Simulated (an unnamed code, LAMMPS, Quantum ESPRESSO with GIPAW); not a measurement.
# Si7Mg3Li6O20: from melt to NMR spectrum, part 3 of 3

LAMMPS, the unnamed code and Quantum ESPRESSO with GIPAW; PBEsol.

So far. Step 3 (Electric field gradients): ELF in the ab plane at fractional z = 0.959, with atoms of Si and Mg and Li and O within 0.2 Å of it. It is the smooth field of the valence electrons, not physical close to the nuclei.

### Step 5. Shieldings

Level of this step: DFT, PBEsol, plane-wave PAW (pslibrary 1.0.0 recipes), scalar-relativistic, GIPAW shieldings (Quantum ESPRESSO with GIPAW).

A weak, long-wave magnetic field induces currents, and the field that they make at each nucleus is its shielding.

nmr.in reads:

```
&inputgipaw
  job = 'nmr'
  prefix = 'x'
  tmp_dir = './tmp/'
  restart_mode = 'from_scratch'
  verbosity = 'low'
  q_gipaw = 0.01
  spline_ps = .true.
  conv_threshold = 1.0d-12
  use_nmr_macroscopic_shape = .false.
  pawproj(1) = .true.
  pawproj(2) = .true.
  pawproj(3) = .true.
  pawproj(4) = .true.
/
```

Command:

```
$ mpirun -np 4 gipaw.x -in nmr.in > nmr.out
```

Output:

```text
[banner, memory and clock lines left out]
[a note of our patched build left out]

     Parallelizing q-star over 1 images

     IMPORTANT: XC functional enforced from input :
     Exchange-correlation= PBESOL
                           (   1   4  10   8   0   0   0)
     Any further DFT definition will be discarded
     Please, verify this is what you really want

     Check: negative core charge=   -0.000007
[...]
alpha_pv=    144.8111 eV

     spline_ps is .false., expect some extrapolation errors

     q-space interpolation up to    72.00 Rydberg

     GIPAW job: nmr
     NMR macroscopic correction: no
[...]
Computing the magnetic susceptibility     isolve=0    ethr=  0.1000E-11
     Starting from scratch
     k-point #    1 of     4      pool #  1
[...]
End of magnetic susceptibility calculation

     f-sum rule (1st term):
          -169.0095          0.0077         -0.0016
             0.0077       -169.0041         -0.0061
            -0.0013         -0.0070       -168.9926

     f-sum rule (2nd term):
            -3.6337         -0.0068          0.0039
            -0.0070         -3.6451          0.0064
             0.0035          0.0066         -3.6537

     f-sum rule (should be  -172.6580):
          -172.6432          0.0009          0.0023
             0.0007       -172.6491          0.0003
             0.0022         -0.0003       -172.6463

[... susceptibilities left out ...]
     Contributions to the NMR chemical shifts: -------------------------------

     Macroscopic shape contribution in ppm:                    0.00
             0.0000          0.0000          0.0000
             0.0000          0.0000          0.0000
             0.0000          0.0000          0.0000

     Core contribution in ppm:

     Atom  1  Si  pos: (  0.983268  0.483877  0.665310)  core sigma:         836.91
     Atom  2  Si  pos: (  0.928592  1.012620  0.989198)  core sigma:         836.91
     Atom  3  Si  pos: (  0.989645  0.072791  0.579477)  core sigma:         836.91
     Atom  4  Si  pos: (  0.289634  0.568436  0.366749)  core sigma:         836.91
     Atom  5  Si  pos: (  0.409082  0.121514  0.625966)  core sigma:         836.91
     Atom  6  Si  pos: (  0.789472  0.416441  0.035910)  core sigma:         836.91
     Atom  7  Si  pos: (  0.260262  0.867209  0.101349)  core sigma:         836.91
     Atom  8  Mg  pos: (  0.356965  0.451027  0.951853)  core sigma:         412.20
     Atom  9  Mg  pos: (  0.897009  0.734643  0.315142)  core sigma:         412.20
     Atom 10  Mg  pos: (  0.667914  0.435571  0.452341)  core sigma:         412.20
     Atom 11  Li  pos: (  0.739163  0.851949  0.638989)  core sigma:           0.00
     Atom 12  Li  pos: (  0.317300  0.171435  0.285740)  core sigma:           0.00
     Atom 13  Li  pos: (  0.382982  0.747058  0.673405)  core sigma:           0.00
     Atom 14  Li  pos: (  0.603467  0.738392  1.006889)  core sigma:           0.00
     Atom 15  Li  pos: (  0.538165  0.089968  0.933501)  core sigma:           0.00
     Atom 16  Li  pos: (  0.642044  0.027510  0.308000)  core sigma:           0.00
     Atom 17  O   pos: (  0.836016  0.620064  0.579354)  core sigma:         270.50
     Atom 18  O   pos: (  0.918110  0.284713  0.584464)  core sigma:         270.50
     Atom 19  O   pos: (  0.209531  0.066192  0.520564)  core sigma:         270.50
     Atom 20  O   pos: (  0.777976  0.187459  0.043033)  core sigma:         270.50
     Atom 21  O   pos: (  0.796428  0.849981  0.087470)  core sigma:         270.50
[...]
Atom 36  O   pos: (  0.106571  1.024915  0.063236)  core sigma:         270.50

     Bare contribution in ppm:

     Atom  1  Si  pos: (  0.983268  0.483877  0.665310)  bare sigma:         -28.46
[...]
Atom  2  Si  pos: (  0.928592  1.012620  0.989198)  bare sigma:         -28.11
[...]
Atom 12  Li  pos: (  0.317300  0.171435  0.285740)  Total sigma:          79.30
[...]
Li     12    anisotropy:      9.40    eta:    0.6568
[...]
Atom 13  Li  pos: (  0.382982  0.747058  0.673405)  Total sigma:          79.53
[...]
Li     13    anisotropy:    -10.87    eta:    0.2942
[...]
Atom 14  Li  pos: (  0.603467  0.738392  1.006889)  Total sigma:          79.22
[...]
Li     14    anisotropy:    -10.95    eta:    0.5423
[...]
Atom 15  Li  pos: (  0.538165  0.089968  0.933501)  Total sigma:          78.97
[...]
Li     15    anisotropy:      7.40    eta:    0.5034
[...]
Atom 16  Li  pos: (  0.642044  0.027510  0.308000)  Total sigma:          80.12
[...]
Li     16    anisotropy:     -9.83    eta:    0.5378
[...]
Atom 17  O   pos: (  0.836016  0.620064  0.579354)  Total sigma:         191.68
[...]
O      17    anisotropy:     47.78    eta:    0.1957
[...]
Atom 18  O   pos: (  0.918110  0.284713  0.584464)  Total sigma:         180.13
[...]
O      18    anisotropy:     65.55    eta:    0.1511
[...]
Atom 19  O   pos: (  0.209531  0.066192  0.520564)  Total sigma:         188.82
[...]
O      19    anisotropy:     74.05    eta:    0.3376
[...]
Atom 20  O   pos: (  0.777976  0.187459  0.043033)  Total sigma:         191.80
[...]
O      20    anisotropy:     89.83    eta:    0.0672
[...]
Atom 21  O   pos: (  0.796428  0.849981  0.087470)  Total sigma:         189.36
[...]
O      21    anisotropy:     53.96    eta:    0.1164
[...]
Atom 22  O   pos: (  0.174912  0.746536  0.276746)  Total sigma:         166.10
[...]
O      22    anisotropy:    -38.64    eta:    0.8443
[...]
Atom 23  O   pos: (  0.628363  0.487792  0.942918)  Total sigma:         179.46
[...]
O      23    anisotropy:     34.50    eta:    0.5609
[...]
Atom 24  O   pos: (  0.275213  0.408970  0.220907)  Total sigma:         190.46
[...]
O      24    anisotropy:     41.62    eta:    0.2156
[...]
Atom 25  O   pos: (  0.438781  0.980618  0.153431)  Total sigma:         190.60
[...]
O      25    anisotropy:     41.51    eta:    0.5621
[...]
Atom 26  O   pos: (  0.870361  0.977711  0.433987)  Total sigma:         203.92
[...]
O      26    anisotropy:     55.09    eta:    0.0911
[...]
Atom 27  O   pos: (  0.184432  0.534922  0.565449)  Total sigma:         180.19
[...]
O      27    anisotropy:     66.39    eta:    0.5864
[...]
Atom 28  O   pos: (  0.521636  0.214000  0.459473)  Total sigma:         197.68
[...]
O      28    anisotropy:     60.89    eta:    0.2694
[...]
Atom 29  O   pos: (  0.946872  0.990437  0.769149)  Total sigma:         189.40
[...]
O      29    anisotropy:     76.72    eta:    0.2108
[...]
Atom 30  O   pos: (  0.486182  0.632503  0.433738)  Total sigma:         180.89
[...]
O      30    anisotropy:     49.16    eta:    0.2829
[...]
Atom 31  O   pos: (  0.366758  0.243638  0.800061)  Total sigma:         189.61
[...]
O      31    anisotropy:     50.86    eta:    0.6700
[...]
Atom 32  O   pos: (  0.518792  0.959710  0.696176)  Total sigma:         186.79
[...]
O      32    anisotropy:    -53.47    eta:    0.9263
[...]
Atom 33  O   pos: (  0.326885  0.716694  0.929730)  Total sigma:         182.40
[...]
O      33    anisotropy:    -39.15    eta:    0.9081
[...]
Atom 34  O   pos: (  0.828069  0.484203  0.239488)  Total sigma:         195.42
[...]
O      34    anisotropy:     64.80    eta:    0.0430
[...]
Atom 35  O   pos: (  0.989325  0.464572  0.886467)  Total sigma:         183.79
[...]
O      35    anisotropy:     47.50    eta:    0.5963
[...]
Atom 36  O   pos: (  0.106571  1.024915  0.063236)  Total sigma:         179.10
[...]
O      36    anisotropy:     65.24    eta:    0.2642
[...]
```

This build of gipaw.x prints that it isn't audited and that its numbers are no references by themselves.

The f-sum rule, a check on cutoff and mesh, is missed by at most 0.015 electrons on its diagonal, or 4.1e-4 an atom.

### Step 6. NMR parameters atom by atom

A spectrum shows classes of sites and no single atoms, so each atom is labelled by its neighbours.

The shieldings hold no macroscopic shape term. Neighbours count within bond cut-offs, each next neighbour once, also across a shared edge; Qn counts bridges to any network cation, and angles are those at anions between two network cations; modifiers count anions within a fixed reach (Li 2.6, Na and Ca 3.0, Sr 3.2, Ba 3.4, K 3.45 Å to O), and bonds to H stay out of an anion's mean; (×n) marks like atoms. Qn is a tetrahedron with n bridging anions; a number in brackets is a coordination number. C_Q is for 7Li, 17O and 25Mg.

| atom | surroundings | further | mean bond (Å) | bridge angle (°) | σ_iso (ppm) | span (ppm) | C_Q (MHz) | η_Q |
| --- | --- | --- | --- | --- | --- | --- | --- | --- |
| Si1 | Q3 | next 3 Si | 1.635 | 135 | 404.7 | 73.7 | - | - |
| Si2 | Q3 | next 3 Si | 1.630 | 140 | 410.2 | 71.4 | - | - |
| Si3 | Q3 | next 3 Si | 1.636 | 142 | 414.9 | 94.7 | - | - |
| Si4 | Q2 | next 2 Si | 1.645 | 130 | 393.9 | 144.1 | - | - |
| Si5 | Q1 | next 1 Si | 1.644 | 141 | 397.4 | 84.8 | - | - |
| Si6 | Q2 | next 2 Si | 1.646 | 134 | 400.6 | 108.0 | - | - |
| Si7 | Q2 | next 2 Si | 1.641 | 127 | 396.4 | 99.5 | - | - |
| Mg8 | Mg[4] | - | 1.966 | - | 534.1 | 63.9 | -12.78 | 0.67 |
| Mg9 | Mg[5] | - | 2.051 | - | 538.1 | 19.6 | -10.37 | 0.99 |
| Mg10 | Mg[5] | - | 2.075 | - | 535.6 | 47.6 | 10.86 | 0.94 |
| Li11 | Li[4] | - | 1.967 | - | 79.46 | 13.4 | 0.305 | 0.37 |
| Li12 | Li[5] | - | 2.090 | - | 79.30 | 11.5 | 0.220 | 0.29 |
| Li13 | Li[4] | - | 2.053 | - | 79.53 | 11.9 | -0.369 | 0.16 |
| Li14 | Li[4] | - | 2.039 | - | 79.22 | 12.9 | -0.357 | 0.59 |
| Li15 | Li[4] | - | 2.028 | - | 78.97 | 8.6 | 0.150 | 0.09 |
| Li16 | Li[5] | - | 2.162 | - | 80.12 | 11.6 | -0.311 | 0.51 |
| O17 | non-bridging Si-O | near 1 Li, 2 Mg | 1.611 | - | 191.7 | 50.9 | -3.05 | 0.17 |
| O18 | bridging Si-O-Si | near 1 Mg | 1.655 | 139 | 180.1 | 68.8 | -5.10 | 0.53 |
| O19 | bridging Si-O-Si | near 1 Li | 1.678 | 141 | 188.8 | 82.4 | -5.64 | 0.23 |
| O20 | bridging Si-O-Si | near 2 Li | 1.675 | 142 | 191.8 | 91.8 | -5.22 | 0.43 |
| O21 | non-bridging Si-O | near 2 Li, 1 Mg | 1.598 | - | 189.4 | 56.1 | -3.11 | 0.29 |
| O22 | bridging Si-O-Si | near 1 Mg | 1.696 | 121 | 166.1 | 49.5 | 4.73 | 0.90 |
| O23 | non-bridging Si-O | near 1 Li, 1 Mg | 1.599 | - | 179.5 | 40.9 | -3.17 | 0.27 |
| O24 | non-bridging Si-O | near 1 Li, 1 Mg | 1.599 | - | 190.5 | 44.6 | -3.48 | 0.52 |
| O25 | non-bridging Si-O | near 4 Li | 1.608 | - | 190.6 | 49.3 | -2.93 | 0.05 |
| O26 | non-bridging Si-O | near 2 Li, 1 Mg | 1.602 | - | 203.9 | 56.8 | -3.77 | 0.14 |
| O27 | bridging Si-O-Si | near 1 Li | 1.655 | 139 | 180.2 | 79.4 | -5.25 | 0.41 |
| O28 | non-bridging Si-O | near 2 Li, 1 Mg | 1.633 | - | 197.7 | 66.4 | -3.37 | 0.55 |
| O29 | bridging Si-O-Si | near 1 Li | 1.643 | 147 | 189.4 | 82.1 | -5.42 | 0.29 |
| O30 | non-bridging Si-O | near 1 Li, 1 Mg | 1.604 | - | 180.9 | 53.8 | -2.56 | 0.20 |
| O31 | non-bridging Si-O | near 1 Li, 1 Mg | 1.601 | - | 189.6 | 62.2 | -3.39 | 0.18 |
| O32 | non-bridging Si-O | near 3 Li | 1.626 | - | 186.8 | 70.0 | -3.32 | 0.46 |
| O33 | non-bridging Si-O | near 2 Li, 1 Mg | 1.614 | - | 182.4 | 51.0 | -3.46 | 0.45 |
| O34 | non-bridging Si-O | near 2 Mg | 1.609 | - | 195.4 | 65.7 | -3.18 | 0.74 |
| O35 | bridging Si-O-Si | - | 1.660 | 126 | 183.8 | 56.9 | -5.18 | 0.55 |
| O36 | bridging Si-O-Si | near 1 Li | 1.639 | 132 | 179.1 | 71.0 | -5.14 | 0.51 |

Gathered by surroundings (P_Q = |C_Q| (1 + η²/3)^½):

| nucleus | surroundings | atoms | scale | mean (ppm) | range (ppm) | mean P_Q (MHz) |
| --- | --- | --- | --- | --- | --- | --- |
| 29Si | Q2 | 3 | σ_iso | 397.0 | 393.9 to 400.6 | - |
| 29Si | Q1 | 1 | σ_iso | 397.4 | - | - |
| 29Si | Q3 | 3 | σ_iso | 409.9 | 404.7 to 414.9 | - |
| 7Li | Li[4] | 4 | σ_iso | 79.29 | 78.97 to 79.53 | 0.302 |
| 7Li | Li[5] | 2 | σ_iso | 79.71 | 79.30 to 80.12 | 0.274 |
| 17O | bridging Si-O-Si | 8 | σ_iso | 182.4 | 166.1 to 191.8 | 5.43 |
| 17O | non-bridging Si-O | 12 | σ_iso | 189.9 | 179.5 to 203.9 | 3.31 |
| 25Mg | Mg[4] | 1 | σ_iso | 534.1 | - | 13.70 |
| 25Mg | Mg[5] | 2 | σ_iso | 536.9 | 535.6 to 538.1 | 12.15 |

### Step 7. Summary of results

```json
{"non-bridging anions per network cation": "1.71", "29Si in Q2": "3 atoms, mean σ_iso 397.0 ppm", "29Si in Q1": "1 atom, mean σ_iso 397.4 ppm", "29Si in Q3": "3 atoms, mean σ_iso 409.9 ppm", "7Li, Li with 4 neighbours": "4 atoms, mean σ_iso 79.29 ppm, mean P_Q 0.30 MHz", "7Li, Li with 5 neighbours": "2 atoms, mean σ_iso 79.71 ppm, mean P_Q 0.27 MHz", "17O, bridging Si-O-Si": "8 atoms, mean σ_iso 182.4 ppm, mean P_Q 5.43 MHz", "17O, non-bridging Si-O": "12 atoms, mean σ_iso 189.9 ppm, mean P_Q 3.31 MHz", "25Mg, Mg with 4 neighbours": "1 atom, mean σ_iso 534.1 ppm, mean P_Q 13.70 MHz", "25Mg, Mg with 5 neighbours": "2 atoms, mean σ_iso 536.9 ppm, mean P_Q 12.15 MHz"}
```

In words: The 36 atoms fall into 9 classes of surroundings; 29Si covers σ_iso 393.9 to 414.9 ppm over Q2, Q1 and Q3. The mean 29Si shift (read from the shieldings) doesn't fall clearly at every step from Q1 to Q3 here (+0.4 and -13.0 ppm per bridge), as the usual order would have it; the classes hold few atoms. The 7Li classes overlap, and bond length explains only part of their spread (correlation with the shift (read from the shieldings) -0.64 over 6 atoms). Non-bridging oxygens have smaller couplings than bridging ones (mean P_Q 3.3 against 5.4 MHz), as their bonds to the modifiers are more ionic. The cell shrank by 1.2 % in volume. A cell this small, quenched at 20 K/ps, samples local units but gives no reliable shares of them. Strain and the lack of motion tend to raise the couplings of tetrahedral and modifier sites above measured ones. In tests on four oxide crystals this set-up gave field gradients 4 to 9 % above those of a second PAW code at oxygen, and 6 % below at Al in corundum. The k mesh (2×2×2, shifted) is coarse and was not converged for this cell.

[Banner, clock, file and message-heading lines were taken out of the pw.x and gipaw.x logs.]

[Logs are printed without paths, hosts, clocks, repeated set-up lines and the standing remarks that a program may print on its own settings, such as how far it seeks lower states.]

[Hosts, paths, dates, database ids (printed as entryN), source tags and the programs' standing remarks are cut or masked in the printed files.]

[Where a shifted k mesh is named, it is that of the shielding runs; field gradients and relaxations by the unnamed code can have run on the unshifted mesh.]

[This study's Quantum ESPRESSO runs used a patched development version (8.0dev).]
